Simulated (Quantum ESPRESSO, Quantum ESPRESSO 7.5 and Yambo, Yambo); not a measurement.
# Quasiparticle gap of HfS2 (1T monolayer) in Yambo

How does a plane-wave GW calculation on HfS2 (1T monolayer) run from the first input to the gap?

Main program and level: Quantum ESPRESSO 7.5 and Yambo 5.3.0; PBE and many-body steps on it, plane waves.

Most raw output is cut from this account.

**1. The starting structure**

The cell holds 3 atoms: 1 Hf and 2 S. Its edges and angles: a = 4.079 Å, b = 4.079 Å, c = 16.000 Å, α = 90.0°, β = 90.0°, γ = 120.0°. It derives from  ([{'formula': 'HfS2', 'spacegroup': 164, 'source': 'prototype of the bulk crystal'}]). Vacuum lies along c.

The start is a generated structure, not a measured one. Spin-orbit coupling is left out unless a step names it.

**2. Relaxation**

This step: Quantum ESPRESSO 7.5; DFT, PBE, plane waves, norm-conserving pseudopotentials.

Gaps follow bond lengths, so the structure is brought to rest first.

File pw.in:

```
&control
  calculation = 'vc-relax'
  prefix = 'x'
  outdir = 'o'
  pseudo_dir = 'pseudo'
  forc_conv_thr = 4e-4
  nstep = 60
/
&system
  ibrav = 0
  nat = 3
  ntyp = 2
  ecutwfc = 66.69999999999999
  nbnd = 17
  force_symmorphic = .true.
  occupations = 'smearing'
  smearing = 'fd'
  degauss = 0.002
/
&electrons
  conv_thr = 1e-9
  electron_maxstep = 80
  mixing_beta = 0.5
/
&ions
/
&cell
  press_conv_thr = 0.3
  cell_dofree = '2Dxy'
/
ATOMIC_SPECIES
  Hf 178.49 Hf.upf
  S 32.06 S.upf
CELL_PARAMETERS angstrom
  4.0792851200 -0.0000000000 0.0000000000
  -2.0396425600 3.5327645432 0.0000000000
  0.0000000000 0.0000000000 16.0000000000
ATOMIC_POSITIONS crystal
  Hf 0.0000000000 0.0000000000 0.5000000000
  S 0.3333333333 0.6666666667 0.6035980419
  S 0.6666666667 0.3333333333 0.3964019581
K_POINTS automatic
  6 6 1 0 0 0
```

Command:

```
OMP_NUM_THREADS=1 mpirun -n 8 pw.x -nk 8 -in pw.in > pw.out
```

It took 99 s on 8 MPI ranks of Arm Neoverse V1, shared host; peak memory 1.2 GiB; 13 min of CPU time.

Relaxation path:

```
step  energy less that of the first step (eV)  largest force (eV/Å)  volume (Å³)
   1                                   0.0000                2.7690       230.58
   2                                  -0.5259                2.4142       225.15
   3                                  -1.0432                1.9334       218.92
   4                                  -1.6407                0.9862       209.00
   5                                  -1.8788                0.8837       194.42
   6                                  -1.9137                0.2949       197.33
   7                                  -1.9255                0.2690       196.32
   8                                  -1.9373                0.2438       195.22
   9                                  -1.9527                0.2078       193.57
  10                                  -1.9712                0.1513       191.12
  11                                  -1.9879                0.0619       187.46
  12                                  -1.9913                0.0061       184.81
  13                                  -1.9913                0.0002       184.99
  14                                  -1.9909                0.0001       184.99
```

```
cell as run  before  after   change
      a (Å)   4.079  3.654  -10.4 %
      b (Å)   4.079  3.654  -10.4 %
```

The atoms that moved most (Å, along periodic axes as changes of fractional coordinates times the final cell, across vacuum about the mean position):

```
atom     dx     dy      dz  length
  S3  0.000  0.000   0.215   0.215
  S2  0.000  0.000  -0.215   0.215
```

Final coordinates:

```
Hf S
1.0
     3.65381    0.00000    0.00000
    -1.82690    3.16429    0.00000
     0.00000    0.00000   16.00000
Hf S
1 2
Direct
  0.00000 0.00000 0.50000
  0.33333 0.66667 0.59018
  0.66667 0.33333 0.40982
```

**3. Ground state**

The ground-state density comes first.

File pw.in:

```
&control
  calculation = 'scf'
  prefix = 'x'
  outdir = 'o'
  pseudo_dir = 'pseudo'
  tprnfor = .true.
  tstress = .true.
/
&system
  ibrav = 0
  nat = 3
  ntyp = 2
  ecutwfc = 50.0
  nbnd = 17
  force_symmorphic = .true.
/
&electrons
  conv_thr = 1e-10
  electron_maxstep = 80
  mixing_beta = 0.5
/
ATOMIC_SPECIES
  Hf 178.49 Hf.upf
  S 32.06 S.upf
CELL_PARAMETERS angstrom
  3.6538054901 -0.0000000000 0.0000000000
  -1.8269027450 3.1642883749 0.0000000000
  0.0000000000 0.0000000000 16.0000000000
ATOMIC_POSITIONS crystal
  Hf 0.0000000000 0.0000000000 0.5000000000
  S 0.3333333333 0.6666666667 0.5901837155
  S 0.6666666667 0.3333333333 0.4098162845
K_POINTS automatic
  9 9 1 0 0 0
```

Elapsed: 6.7 s, on 8 MPI ranks; peak memory 0.65 GiB; 53 s of CPU time.

Numbers from this step:

| Item | Value |
| --- | --- |
| total energy | -2140.4697 eV |
| gap | 1.365 eV |
| k of the valence top | 0, 0, 0 |
| k of the conduction bottom | 0, 0.4444, 0 |
| least direct gap | 2.103 eV |
| pressure | -0.097 GPa |

The gap is indirect, with the least direct gap 0.74 eV higher.

**4. Bands along the symmetry lines**

The cheap functional maps the bands first; the places of the edges decide which points the dearer methods must see.

File pw.in:

```
&control
  calculation = 'bands'
  prefix = 'x'
  outdir = 'o'
  pseudo_dir = 'pseudo'
/
&system
  ibrav = 0
  nat = 3
  ntyp = 2
  ecutwfc = 50.0
  nbnd = 18
  force_symmorphic = .true.
/
&electrons
  conv_thr = 1e-9
  electron_maxstep = 80
  diago_full_acc = .true.
  diago_thr_init = 5e-6
/
ATOMIC_SPECIES
  Hf 178.49 Hf.upf
  S 32.06 S.upf
CELL_PARAMETERS angstrom
  3.6538054901 -0.0000000000 0.0000000000
  -1.8269027450 3.1642883749 0.0000000000
  0.0000000000 0.0000000000 16.0000000000
ATOMIC_POSITIONS crystal
  Hf 0.0000000000 0.0000000000 0.5000000000
  S 0.3333333333 0.6666666667 0.5901837155
  S 0.6666666667 0.3333333333 0.4098162845
K_POINTS crystal
  25
  0.00000000 0.00000000 0.00000000 1
  0.06250000 0.00000000 0.00000000 1
  0.12500000 0.00000000 0.00000000 1
  0.18750000 0.00000000 0.00000000 1
  0.25000000 0.00000000 0.00000000 1
  0.31250000 0.00000000 0.00000000 1
  0.37500000 0.00000000 0.00000000 1
  0.43750000 0.00000000 0.00000000 1
  0.50000000 0.00000000 0.00000000 1
  0.47916667 0.04166667 0.00000000 1
  0.45833333 0.08333333 0.00000000 1
  0.43750000 0.12500000 0.00000000 1
  0.41666666 0.16666666 0.00000000 1
  0.39583333 0.20833333 0.00000000 1
  0.37500000 0.25000000 0.00000000 1
  0.35416666 0.29166666 0.00000000 1
  0.33333333 0.33333333 0.00000000 1
  0.29166666 0.29166666 0.00000000 1
  0.25000000 0.25000000 0.00000000 1
  0.20833333 0.20833333 0.00000000 1
  0.16666666 0.16666666 0.00000000 1
  0.12500000 0.12500000 0.00000000 1
  0.08333333 0.08333333 0.00000000 1
  0.04166667 0.04166667 0.00000000 1
  0.00000000 0.00000000 0.00000000 1
```

Wall time 3.9 s (8 MPI ranks); peak memory 0.59 GiB; 31 s of CPU time.

Numbers from this step:

* gap: 1.346 eV
* k of the valence top: 0, 0, 0
* k of the conduction bottom: 0.5, 0, 0
* least direct gap: 2.103 eV

The gap is 1.346 eV, −0.019 eV from the run before at this level.

Electronic bands along the path, in eV, zero at the top of the highest filled band:

```
  point  band 9  band 10  band 11  band 12  band 13  band 14  band 15  band 16
      Γ   -2.59    -0.82     0.00     0.00     2.10     2.10     2.86     5.32
halfway   -2.34    -2.32    -0.87    -0.48     1.73     3.35     3.72     5.05
      M   -2.36    -2.20    -1.23    -1.05     1.35     4.11     4.15     6.25
halfway   -2.34    -2.16    -1.83    -1.31     2.16     3.85     3.94     5.64
      K   -3.35    -1.79    -1.79    -1.72     2.81     3.66     3.66     5.93
halfway   -2.64    -2.08    -1.51    -0.52     2.46     2.70     4.13     5.05
      Γ   -2.59    -0.82     0.00     0.00     2.10     2.10     2.86     5.32
```

**5. Empty states on the mesh, 6×6×1 mesh, 81 bands**

The sums over transitions need many empty states on a uniform mesh; this step solves for them.

File pw.in:

```
&control
  calculation = 'nscf'
  prefix = 'x'
  outdir = 'o'
  pseudo_dir = 'pseudo'
/
&system
  ibrav = 0
  nat = 3
  ntyp = 2
  ecutwfc = 50.0
  nbnd = 81
  force_symmorphic = .true.
/
&electrons
  conv_thr = 1e-9
  electron_maxstep = 80
  diago_full_acc = .true.
  diago_thr_init = 5e-6
/
ATOMIC_SPECIES
  Hf 178.49 Hf.upf
  S 32.06 S.upf
CELL_PARAMETERS angstrom
  3.6538054901 -0.0000000000 0.0000000000
  -1.8269027450 3.1642883749 0.0000000000
  0.0000000000 0.0000000000 16.0000000000
ATOMIC_POSITIONS crystal
  Hf 0.0000000000 0.0000000000 0.5000000000
  S 0.3333333333 0.6666666667 0.5901837155
  S 0.6666666667 0.3333333333 0.4098162845
K_POINTS automatic
  6 6 1 0 0 0
```

Command:

```
OMP_NUM_THREADS=1 mpirun -n 8 pw.x -nk 4 -in pw.in > pw.out
```

It took 6.7 s on 8 MPI ranks; peak memory 0.6 GiB.

Numbers from this step:

| Quantity | Value |
| --- | --- |
| gap | 1.346 eV |
| k of the valence top | 0, 0, 0 |
| k of the conduction bottom | 0, -0.5, 0 |
| least direct gap | 2.103 eV |
| k points computed | 7 |
| lowest point of the top converged band, above the valence top | 29.06 eV |

On this mesh the gap is 1.346 eV.

**6. Conversion and set-up**

This step: Yambo 5.3.0; conversion and set-up on PBE, plane waves, norm-conserving pseudopotentials.

The states are converted to the many-body program's format and the q mesh is built.

Command:

```
(cd o/x.save; p2y > p2y.log; mv SAVE ../..); yambo > setup.log
```

**7. Screening and self-energy, 6×6×1 mesh, 81 bands, screening to 95.2 eV**

Now the one-shot GW correction: screening in the RPA, then the self-energy of the levels asked for.

This step: G0W0 on PBE, plane waves, norm-conserving pseudopotentials.

File gw1.in:

```
HF_and_locXC
gw0
dyson
ppa
em1d
rim_cut
rim_w
RandQpts= 3000000
RandGvec= 100 RL
CUTGeo= "slab z"
RandGvecW= 9 RL
EXXRLvcs= 50 Ry
VXCRLvcs= 200 Ry
Chimod= "HARTREE"
% BndsRnXp
 1 | 81 |
%
NGsBlkXp= 7 Ry
% LongDrXp
 1 | 1 | 0 |
%
% GbndRnge
 1 | 81 |
%
DysSolver= "n"
ExtendOut
PPAPntXp= 27.21138 eV
% QPkrange
 1 | 1 | 11 | 14 |
 4 | 4 | 11 | 14 |
%
```

Command:

```
OMP_NUM_THREADS=2 mpirun -n 4 yambo -F gw1.in -J gw1 -C gw1 > gw1.log
```

This step gave:

```
G0W0 gap on the points computed              : 3.006 eV
starting gap on the mesh                     : 1.346 eV
k of the valence top                         : 0, 0, 0
k of the conduction bottom                   : 0, -0.5, 0
least direct G0W0 gap on the computed points : 4.026 eV
Z at the valence top                         : 0.7612
Z at the conduction bottom                   : 0.7758
```

The gap on the mesh goes from 1.35 eV to 3.01 eV, a correction of +1.66 eV.

Limits: finite bands, cutoff and mesh; no spin-orbit coupling. v1 is the top filled band, c1 the lowest empty one. The levels before and after the correction (eV, zero at the valence-band top of each column):

```
           conduction bottom  valence top
Kohn-Sham               1.35         0.00
     G0W0               3.01         0.00
```

```
                   level  energy (eV)
Kohn-Sham        Γ v2-v1        0.000
Kohn-Sham        Γ c1-c2        2.103
Kohn-Sham  (0 -0.5 0) v2       -1.228
Kohn-Sham  (0 -0.5 0) v1       -1.046
Kohn-Sham  (0 -0.5 0) c1        1.346
Kohn-Sham  (0 -0.5 0) c2        4.109
     G0W0        Γ v2-v1        0.000
     G0W0        Γ c1-c2        4.026
     G0W0  (0 -0.5 0) v2       -1.421
     G0W0  (0 -0.5 0) v1       -1.172
     G0W0  (0 -0.5 0) c1        3.006
     G0W0  (0 -0.5 0) c2        6.320
```

**8. Where the time went**

Times are wall times on the hardware named with each run, good to a factor of about two.

```
                          step   time  memory (GiB)
                    relaxation   99 s           1.2
                  ground state  6.7 s          0.65
bands along the symmetry lines  3.9 s          0.59
      empty states on the mesh  6.7 s           0.6
```

**9. Outcome**

```json
{
 "PBE gap": "1.35 eV, indirect",
 "G0W0 gap on the mesh": "3.01 eV",
 "GW settings": "6×6×1 mesh, 81 bands, screening to 95.2 eV, Godby-Needs plasmon pole",
 "known limits": "not at the basis limit; no spin-orbit coupling"
}
```

In words: G0W0 moves the gap on the mesh from 1.35 eV to 3.01 eV (+1.66 eV), with Z of 0.76 and 0.78 at the edges. Only 2 of the mesh's irreducible points were corrected, so a valley elsewhere could overtake. Bands and cutoff are finite, so the gap is not at the basis limit. The miss can reach some tenths of an eV and take either sign; the mesh is an error of its own. In the G0W0 run levels were corrected at 2 k points alone, so a gap called «on the mesh» is the least over those, and an edge elsewhere would be missed. The many-body steps are scalar-relativistic: spin-orbit coupling is not in them.

[Paths, hosts, dates, memory and timing lines, banners, echoed tables and standing remarks are left out of the program output.]

[Logs are printed without paths, hosts, clocks, repeated set-up lines and the standing remarks that a program may print on its own settings, such as how far it seeks lower states.]

[Runs of the session that timed out or met a known fault of the program may be left out.]

[Hosts, paths, dates, database ids (printed as entryN), source tags and the programs' standing remarks are cut or masked in the printed files.]
